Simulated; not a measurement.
# Quasiparticle gap of AsP (honeycomb bilayer), part 2 of 2

Wanted: the gap of AsP (honeycomb bilayer) with a many-body correction, and the time that it takes.

PBE, then G0W0 on it, plane waves, PAW. Known limits of the many-body steps: finite bands, screening cutoff and k mesh; no spin-orbit coupling in G0W0.

So far. Step 3 (Bands along the symmetry lines): Over mesh and path the gap is 0.547 eV, from k = (0.067, 0.067, 0.000) to k = (0.350, 0.000, 0.000). The least direct gap found is 1.459 eV, at k = (0.250, 0.000, 0.000).

In doubt: masses and optical values from hybrid runs of this build are listed as unsure (in some of the runs), which bears on the screening that GW takes from such a start.

## Step 4: G0W0 on the 6×6×1 mesh

G0W0 replaces the xc potential by a self-energy built once from the orbitals of the start. Levels are corrected in the window of bands that the input names, at points of the mesh.

This step: G0W0 on PBE, plane waves, PAW.

Input file input.yaml:

```yaml
crystal:
  lattice:
    - [3.4392873884, 0.0, 0.0]
    - [-1.7196436942, 2.9785102493, 0.0]
    - [0.0, 0.0, 34.2]
  atoms:
    - { symbol: P, position: [0.3333333333, 0.6666666667, 0.4578310758] }
    - { symbol: As, position: [0.6666666667, 0.3333333333, 0.4192374731] }
    - { symbol: P, position: [0.0, 0.0, 0.5807625269] }
    - { symbol: As, position: [0.6666666667, 0.3333333333, 0.5422908274] }
  periodic: [true, true, false]
kpoints:
  mp_grid: { grid: [6, 6, 1] }
hamiltonian:
  xc: pbe
scf:
  occupations: { method: fixed }
  convergence: { dr2_threshold: 1.0e-10 }
gw:
  n_empty_bands: 516
  ecut_chi: 75.0
  qp_bands: [v2, c2]
  qp_kpoints: band_edges
  screening: { model: contour_deformation }
```

Command:

```bash
$ dft run input.yaml --threads 4 --pin off --max-ram 17510MiB --backend cpu --events-out ev --progress --plain --runs-dir out
```

Numbers of over 12 decimals in the logs are rounded to 6 here.

Log:

```text
[...]
Crystal: 4 atoms, lattice volume = 350.343 Å³
Basis set: ecut = 420 eV, 6823 PW (Γ)
Bands: 24, of which v1, the nominal top of the filled ones, is band 20 counted from 1 (19 counted from 0)
Symmetry: 6 space group operations
[...]
k-points: 7 of 36 (time reversal used)
[...]
SCF iter   1: F=—  HF=-11223.326701 eV  |F-HF|=—  |Δ(HF+E_count)|=         —  Δρ=1.40e-3  dr2=1.87e-1  ethr=1.77e-3  ⟨swp⟩=6.4  Hψ=793  notcnv=0  defer=14
[...]
SCF iter  14: F=-11223.307214 eV  HF=-11223.307214 eV  |F-HF|=2.00e-11  |Δ(HF+E_count)|=  2.55e-11  Δρ=1.80e-8  dr2=1.06e-11  ethr=1.00e-12  ⟨swp⟩=2.6  Hψ=365  notcnv=0
SCF 1 converged in 14 iterations: F = -11223.307214 eV  dr2 = 1.06e-11
[...]
G₀W₀ screening: q 1/7
[... further progress lines ...]
SCF converged after 14 iterations
Free energy (F): -11223.307214 eV
[...]
Internal energy: -11223.307214 eV  (E = F + TS)
E sigma→0 (E₀):  -11223.307214 eV
Fermi energy:    -4.985265 eV
[...]
--- Band table (eV; the first three rows and the last of 7) ---
  k-point 0: bands = [... 16 lower, -6.0266, -5.5687, -5.5687, -5.0051, -3.1585, -2.4600, -2.2657, -2.2657]
  k-point 1: bands = [... 16 lower, -6.7523, -6.7285, -6.2849, -4.9853, -3.3656, -2.8266, -1.5613, -1.1305]
  k-point 2: bands = [... 16 lower, -7.6932, -7.2210, -6.7192, -6.0376, -4.3305, -3.3407, -1.9447, -1.2717]
  k-point 6: bands = [... 16 lower, -8.2842, -7.9950, -7.4236, -7.2137, -4.0472, -3.4201, -1.3420, -0.8642]
--- G₀W₀: contour deformation, 7 samples at zero and on the imaginary axis and 2 off it, 36 q-points, 516 empty bands' worth ---
  eigenvalues of the whole cell's RPA ε∞ on this k-mesh (on a slab, of 1 + 4πα/V) = 1.2194, 4.7332, 4.7332; static W/v taken at q = 0 is 0.402146
  bands read: the sum over 536 bands ends inside a degenerate multiplet in 1 slot, whose members it reads at an even weight; the widest, k=0: bands 536 to 537 (counted from 1) at 1/2 each
  gw.qp_kpoints: band_edges: 6 of 7 stored k-points solved, in 1 pass; an edge of the gap read off the rows below is read off those points alone
    valence top: of the k-points left out ik 5 came nearest to being solved in a further pass, in band 20 (counted from 1, as in the quasiparticle table): it holds the edge there only if its correction is more favourable than any solved in that band by at least 1.520 eV; those differ by 0.039 eV
    conduction bottom: of the k-points left out ik 5 came nearest to being solved in a further pass, in band 21 (counted from 1, as in the quasiparticle table): it holds the edge there only if its correction is more favourable than any solved in that band by at least 0.996 eV; those differ by 0.305 eV
    ik  band        ε_KS         Σx   Σc(E_QP)       V_xc       Z   E_QP_lin       E_QP  E_QP is
     0    19     -5.5687   -16.5233     1.1313   -15.0410  0.7398    -5.9225    -5.9198  root
     0    20     -5.0051   -14.1890     0.8979   -12.8620  0.7358    -5.4384    -5.4341  root
     0    21     -3.1585   -10.1084    -3.9254   -14.6302  0.7457    -2.5573    -2.5620  root
     0    22     -2.4600   -10.0475    -4.0780   -14.7161  0.7428    -1.8601    -1.8693  root
     1    19     -6.2849   -16.3820     1.3538   -14.6444  0.7375    -6.6753    -6.6687  root
     1    20     -4.9853   -14.9349     0.9829   -13.5360  0.7335    -5.4050    -5.4012  root
     1    21     -3.3656    -9.0473    -3.7145   -13.2232  0.7425    -2.8973    -2.9043  root
     1    22     -2.8266    -8.9655    -3.7513   -13.1732  0.7357    -2.3685    -2.3702  root
     2    19     -6.7192   -15.3338     1.6113   -13.2576  0.7135    -7.1894    -7.1840  root
     2    20     -6.0376   -15.2627     1.3703   -13.4647  0.7178    -6.4694    -6.4653  root
     2    21     -4.3305    -8.5499    -3.3392   -12.2388  0.7519    -3.9782    -3.9807  root
     2    22     -3.3407    -8.5561    -3.6024   -12.5310  0.7454    -2.9632    -2.9683  root
     3    19     -7.5773   -16.5691     1.9183   -14.2081  0.7172    -8.0235    -8.0201  root
     3    20     -6.8789   -15.2225     1.6914   -13.0765  0.7074    -7.3393    -7.3336  root
     3    21     -4.0328    -8.4920    -3.5434   -12.3935  0.7498    -3.6710    -3.6746  root
     3    22     -3.6321    -8.1068    -3.6037   -12.0725  0.7518    -3.2669    -3.2700  root
     4    19     -6.4458   -15.0480     1.6256   -12.9220  0.7137    -6.9501    -6.9461  root
     4    20     -5.4715   -15.5006     1.2039   -13.8809  0.7264    -5.8910    -5.8873  root
     4    21     -2.8509    -8.8197    -3.6430   -12.8656  0.7319    -2.4474    -2.4480  root
     4    22     -2.4672    -8.4773    -3.8618   -12.7646  0.7284    -2.0373    -2.0416  root
     6    19     -7.4236   -15.8244     2.2170   -13.1356  0.6876    -7.9012    -7.8952  root
     6    20     -7.2137   -16.1104     1.8435   -13.8143  0.7114    -7.6706    -7.6662  root
     6    21     -4.0472    -7.5513    -3.3784   -11.2215  0.7458    -3.7534    -3.7555  root
     6    22     -3.4201    -7.7292    -3.4896   -11.5493  0.7447    -3.0872    -3.0897  root
```

It took 5.3 min on 4 threads of Arm Neoverse V2, shared host; peak memory 5.6 GiB.

Numbers from this step:

| Item | Value |
| --- | --- |
| bands summed | 536 |
| plane waves in the screening matrix | 559 |
| q-points in the mesh | 36 |
| G0W0 gap over the corrected points | 1.420 eV |
| k of the valence top | 0, 0.1667, 0 |
| k of the conduction bottom | 0, 0.3333, 0 |
| starting gap on the mesh | 0.6548 eV |
| Z at the valence top | 0.7335 |
| Z at the conduction bottom | 0.7519 |
| least direct G0W0 gap over the corrected points | 2.485 eV |

Over 6 of 7 irreducible mesh points the G0W0 gap is 1.420 eV, from k = (0.000, 0.167, 0.000) to k = (0.000, 0.333, 0.000). The PBE gap of this run on the mesh is 0.655 eV. The two states that bound the G0W0 gap lie that far apart at the start, so the correction of the gap is 1.420 − 0.655 = +0.765 eV.

Labels follow the order of the start: v1 is the top filled band, c1 the lowest empty one; levels that stay degenerate share a row, the window can cut a multiplet, doubted levels are not marked in this list, bands outside the window were not corrected, and the list may be a part of the corrected levels. Levels before and after the correction, in eV, zero at the valence-band top of each column:

```
           conduction bottom  valence top
Kohn-Sham               0.65         0.00
     G0W0               1.42         0.00
```

```
                    level  occupation  energy (eV)
Kohn-Sham  (0 0.167 0) v2           2       -1.300
Kohn-Sham  (0 0.167 0) v1           2        0.000
Kohn-Sham  (0 0.167 0) c1           0        1.620
Kohn-Sham  (0 0.167 0) c2           0        2.159
Kohn-Sham  (0 0.333 0) v2           2       -1.734
Kohn-Sham  (0 0.333 0) v1           2       -1.052
Kohn-Sham  (0 0.333 0) c1           0        0.655
Kohn-Sham  (0 0.333 0) c2           0        1.645
     G0W0  (0 0.167 0) v2           2       -1.268
     G0W0  (0 0.167 0) v1           2        0.000
     G0W0  (0 0.167 0) c1           0        2.497
     G0W0  (0 0.167 0) c2           0        3.031
     G0W0  (0 0.333 0) v2           2       -1.783
     G0W0  (0 0.333 0) v1           2       -1.064
     G0W0  (0 0.333 0) c1           0        1.420
     G0W0  (0 0.333 0) c2           0        2.433
```

The parts of the quasiparticle energy for the two states that bound the G0W0 gap, in eV on the run's own scale (QP = start + Σx + Σc − Vxc, with Σc at the quasiparticle energy):

```
             edge                      k  band   start       Σx      Σc      Vxc      Z      QP
      valence top  (0.000, 0.167, 0.000)    20  −4.985  −14.935   0.983  −13.536  0.734  −5.401
conduction bottom  (0.000, 0.333, 0.000)    21  −4.330   −8.550  −3.339  −12.239  0.752  −3.981
```

## Step 5: Spin-orbit coupling in PBE

This run has two-component orbitals with spin-orbit coupling.

This step: DFT, PBE with spin-orbit coupling, plane waves, PAW.

input.yaml, the sections that differ from step 4:

```yaml
kpoints:
  mp_grid: { grid: [6, 6, 1] }
  band_path:
    path:
      - [0.0, 0.0, 0.0]
      - [0.5, 0.0, 0.0]
      - [0.3333333333, 0.3333333333, 0.0]
      - [0.0666666667, 0.0666666667, 0.0]
      - [0.35, 0.0, 0.0]
      - [0.25, 0.0, 0.0]
    npoints: 1
scf:
  occupations: { method: fermi_dirac, width: 0.02 }
  n_extra_bands: 10
magnetization:
  noncollinear: true
  spin_orbit: true
output:
  eigenvalues: true
  forces: true
  stress: true
  write_density: true
  write_potential: true
  elf: true
  volumetric_format: npy
# crystal, hamiltonian: as in step 4
# gw: removed
```

Log:

```text
[...]
non-collinear run that drives no moment, with spin-orbit: no starting moment large enough to seed its density (crystal.atoms[].spin), no starting occupations that ask for one, no magnetisation constraint and no magnetic field, so the semilocal B_xc is pinned to zero
Crystal: 4 atoms, lattice volume = 350.343 Å³
Basis set: ecut = 420 eV, 6823 PW (Γ), exchange–correlation on 48×48×480 points (8 copies of the dense FFT grid, shifted against one another)
Bands: 50, of which v1, the nominal top of the filled ones, is band 40 counted from 1 (39 counted from 0)
Symmetry: 6 space group operations + 6 with time reversal
[...]
k-points: 7 of 36 (time reversal used)
Projection manifold: j_resolved (fully-relativistic pseudo-atomic orbitals)
[...]
SCF iter   1: F=—  HF=-11223.756062 eV  |F-HF|=—  |Δ(HF+E_count)|=         —  Δρ=1.66e-2  dr2=1.33e0  dr2_m=0.00e0 (ungated)  ethr=3.10e-3  |M|=0.00e0 ∫|m|=0.00e0 μB  |m|>n=0.0e0 m-floor=0.0e0 τ_xc=0.0e0  β_m=0.30  ⟨swp⟩=11.9  Hψ=2076  notcnv=0
[...]
spin=Noncollinear: Resta preconditioning applied to the charge; magnetization (m_x, m_y, m_z) channels mix plain (no charge-response kernel on spin).
SCF iter   2: F=—  HF=-11223.650964 eV  |F-HF|=—  |Δ(HF+E_count)|=   1.05e-1  Δρ=1.13e-2  dr2=6.84e-1  dr2_m=0.00e0 (ungated)  ethr=3.10e-3  |M|=0.00e0 ∫|m|=0.00e0 μB  |m|>n=0.0e0 m-floor=0.0e0 τ_xc=0.0e0  β_m=0.33  ⟨swp⟩=2.6  Hψ=486  notcnv=0  defer=36
[...]
SCF converged after 10 iterations
Magnetization: |M| = 0.0000 μB,  M = (+0.0000, +0.0000, +0.0000) μB
Absolute magnetization: 0.0000 μB (∫|m|)
  site 0: m = (+0.0000, +0.0000, +0.0000) μB, |m| = 0.0000 μB  (R = 0.98 Å)
  site 1: m = (+0.0000, +0.0000, +0.0000) μB, |m| = 0.0000 μB  (R = 0.98 Å)
  site 2: m = (+0.0000, +0.0000, +0.0000) μB, |m| = 0.0000 μB  (R = 0.98 Å)
  site 3: m = (+0.0000, +0.0000, +0.0000) μB, |m| = 0.0000 μB  (R = 0.98 Å)
Free energy (F): -11223.567133 eV
[...]
Internal energy: -11223.567133 eV  (E = F + TS)
E sigma→0 (E₀):  -11223.567133 eV
Entropy (-TS):   -0.000000 eV (-0.000 meV/atom)
Fermi energy:    -4.656467 eV
[...]
--- Forces (eV/Å), atoms counted from 1 ---
  atom   1  P     -0.00000000    -0.00000000    -0.09937201
  atom   2  As     0.00000000     0.00000000    -0.06635340
  atom   3  P      0.00000000     0.00000000     0.05758158
  atom   4  As     0.00000000    -0.00000000     0.10817150
  max |Σ_I F_I| component: 2.77e-5 eV/Å
--- 2D stress c σ (N/m, compression-positive) ---
        2.082429      -0.000000       0.000000
       -0.000000       2.082429       0.000000
        0.000000       0.000000       0.000000
  P = ½ c Tr σ = 2.0824 N/m
--- Band table (eV; the first three rows and the last of 7) ---
  k-point 0: bands = [... 36 lower, -5.4999, -5.4999, -4.9969, -4.9969, -3.1609, -3.1609, -2.4694 (-2.4694°), -2.4694 (-2.4694°), ... 6 higher]
  k-point 1: bands = [... 36 lower, -6.2876, -6.2855, -5.0025, -4.9660, -3.3795, -3.3524, -2.8435, -2.8146, ... 6 higher]
  k-point 2: bands = [... 36 lower, -6.7349, -6.6969, -6.0626, -6.0103, -4.3482, -4.3109, -3.3609, -3.3224, ... 6 higher]
  k-point 6: bands = [... 36 lower, -7.4575, -7.3950, -7.2128, -7.2102, -4.0740, -4.0187, -3.4523, -3.3893, ... 6 higher]
  ° read free of the cell's end (the report's vacuum.weakly_bound_levels)
```

Wall time 16 s (4 threads); peak memory 1.6 GiB; 61 s of CPU time.

Numbers from this step:

| Quantity | Value |
| --- | --- |
| gap | 0.5183 eV |
| valence top at | k = (0.067, 0.067, 0.000) |
| conduction bottom at | k = (0.350, 0.000, 0.000) |
| least direct gap | 1.420 eV |
| cell height | 34.2 Å |
| thickness between outer atoms | 5.524 Å |
| ionisation potential (top face) | 5.361 eV |
| electron affinity (top face) | 4.843 eV |

Over mesh and listed points the gap is 0.518 eV, from k = (0.067, 0.067, 0.000) to k = (0.350, 0.000, 0.000). The least direct gap found is 1.420 eV, at k = (0.250, 0.000, 0.000). PBE+SOC against PBE: 0.518 − 0.547 = −0.029 eV, with the same mesh, set of files (read in its fully relativistic form for the spin-orbit run) and cutoff, and both edges at the same k points. The spin-orbit run sees mesh and listed points alone, so its gap is an upper bound: the coupling can move an edge off these points, the more so as this crystal has no centre of inversion, and the change over the zone, its sign included where it is small, is not known. The program's warnings for this run: xc potential rough in thin density.

## Step 6: The runs together

Each gap is the least one over the points named; times are wall times on shared hosts, not benchmarks. A G0W0 time includes the run's own self-consistent start. Runs with listed points see these and the mesh alone, so an edge that moves elsewhere is missed. Rows marked * are further runs, not shown as steps, whose inputs differ from the G0W0 step on the same start in the columns given; solver thresholds can differ too.

```
    level   mesh       files, cutoff  bands summed, screening                          points  gap (eV)            valence top      conduction bottom  least direct gap (eV)     time
      PBE  6×6×1  soft_2 PAW, 420 eV                        -                   mesh and path     0.547  (0.067, 0.067, 0.000)  (0.350, 0.000, 0.000)                  1.459    3.6 s
  PBE+SOC  6×6×1  soft_2 PAW, 420 eV                        -          mesh and listed points     0.518  (0.067, 0.067, 0.000)  (0.350, 0.000, 0.000)                  1.420     16 s
G0W0@PBE*  6×6×1  soft_2 PAW, 420 eV               228, 41 eV  6 of 7 irreducible mesh points     1.309  (0.000, 0.167, 0.000)  (0.000, 0.333, 0.000)                  2.397     56 s
 G0W0@PBE  6×6×1  soft_2 PAW, 420 eV               536, 75 eV  6 of 7 irreducible mesh points     1.420  (0.000, 0.167, 0.000)  (0.000, 0.333, 0.000)                  2.485  5.3 min
```

## Step 7: Summary of results

* PBE gap over mesh and path: 0.547 eV, from k = (0.067, 0.067, 0.000) to k = (0.350, 0.000, 0.000)
* G0W0@PBE gap over 6 of 7 irreducible mesh points: 1.420 eV, from k = (0.000, 0.167, 0.000) to k = (0.000, 0.333, 0.000)
* PBE+SOC gap over mesh and listed points: 0.518 eV
* GW settings: 6×6×1 mesh, 516 empty bands, screening to 75 eV
* known limits: finite bands, screening cutoff and k mesh; no spin-orbit coupling in G0W0

Over 6 of 7 irreducible mesh points the G0W0 gap is 1.420 eV, from k = (0.000, 0.167, 0.000) to k = (0.000, 0.333, 0.000). The PBE gap of this run on the mesh is 0.655 eV. The two states that bound the G0W0 gap lie that far apart at the start, so the correction of the gap is 1.420 − 0.655 = +0.765 eV. The valence state moves by −5.401 − (−4.985) = −0.416 eV and the conduction state by −3.981 − (−4.330) = +0.349 eV, on the run's own scale; with 228 bands the edge states move by −0.105 and +0.549 eV, so the split between the edges depends on the bands and cutoff. Over mesh and path, PBE puts the valence top at k = (0.067, 0.067, 0.000) and conduction bottom at k = (0.350, 0.000, 0.000), where no G0W0 correction was computed. The G0W0 gap over the whole zone is therefore not known from this run; at its settings it can only be equal to or under the 1.420 eV found, and no correction is carried over from another point. For the start itself the gap is 0.547 eV over mesh and path and 0.655 eV on the mesh of the G0W0 run. From 228 bands and 41 eV to 536 bands and 75 eV the gap moves by 1.420 − 1.309 = +0.111 eV; bands and screening cutoff rise together, so their parts are not told apart. Two runs can't test a law of convergence, so the limit is not known. G0W0 on other starts in this series, not shown as steps and not all at these settings: 1.654 eV on HSE06 (6×6×1, soft_2 PAW, 260 bands, 45 eV). PBE+SOC against PBE: 0.518 − 0.547 = −0.029 eV, with the same mesh, set of files (read in its fully relativistic form for the spin-orbit run) and cutoff, and both edges at the same k points. The spin-orbit run sees mesh and listed points alone, so its gap is an upper bound: the coupling can move an edge off these points, the more so as this crystal has no centre of inversion, and the change over the zone, its sign included where it is small, is not known. What spin-orbit coupling does to the G0W0 levels was not computed, so no sum with the G0W0 gap is formed. The G0W0 runs are scalar-relativistic. No pair of G0W0 runs that differ in the mesh alone is shown (6×6×1 is a supercell whose nearest images lie 21 Å apart), so the error from the mesh is not known here. G0W0 is shown with one set of atomic data (soft_2 PAW), so the error from the files is not known here.

[Paths, hosts, dates, memory and timing lines, banners, echoed tables and standing remarks are left out of the program output.]

[Logs are printed without paths, hosts, clocks, repeated set-up lines and the standing remarks that a program may print on its own settings, such as how far it seeks lower states.]

[Runs of the session that timed out or met a known fault of the program may be left out.]

[Cells called generated may have been cut or substituted from an entry of the Crystallography Open Database or the Materials Project.]

[Hosts, paths, dates, database ids (printed as entryN), source tags and the programs' standing remarks are cut or masked in the printed files.]
